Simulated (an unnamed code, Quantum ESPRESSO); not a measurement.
# 2H-WSSe, 2 layers, AA' stacking: the dipole at a withheld member of a series

**Set-up.** Quantum ESPRESSO 7.5, PBE, GBRV ultrasoft. Cell and atoms are relaxed without a field with a D3(BJ) correction and then held. Sawtooth field with dipole correction, 17 Å of vacuum in the starting cell, Fermi-Dirac smearing of 0.002 Ry; bands along a path at each field. The series steps the field along the normal.

```tsv
field along the normal	dipole (e Å)
0 V/Å	−0.069
0.05 V/Å	−0.042
0.1 V/Å	−0.015
0.2 V/Å	0.038
0.3 V/Å	0.092
```

One more run was made and is withheld. What is the dipole at 0.4 V/Å?

By hand: The rows at 0.2 V/Å and 0.3 V/Å give a slope of (0.092 − (0.038))/(0.3 − (0.2)) = 0.54, so a straight line gives 0.146 e Å. A parabola through these and the row at 0.1 V/Å gives 0.147 e Å.

**The withheld run.** 0.146 e Å. The line misses by 0.000 and the parabola by +0.001 e Å. Both misses are under 5 % of the step from the nearer row.

**Limits.** Ions are held; semilocal gaps are too small; in strong fields empty levels can belong to the vacuum; one stacking. Members without a usable value, or on the other side of zero field or charge, are not listed.

Measured cost of this study's runs, whether or not they are used above (PBE, WSeS, 6 atoms), all on 4 MPI ranks of Arm Neoverse V2, shared host:

| program | run | k-mesh | cutoff | runs | wall time |
| --- | --- | --- | --- | --- | --- |
| Quantum ESPRESSO's pw.x | SCF | 12×12×1 | 40 Ry | 11 | 1.7 to 3.6 min each |
| Quantum ESPRESSO's pp.x | post-processing | – | – | 11 | 1.2 to 1.3 s each |
| Quantum ESPRESSO's pw.x | bands at fixed density | – | 40 Ry | 11 | 48 to 51 s each |

Each time is that of one step. Some steps read the files of earlier runs, which need not all be listed here.

[Logs are printed without paths, hosts, clocks, repeated set-up lines and the standing remarks that a program may print on its own settings, such as how far it seeks lower states.]
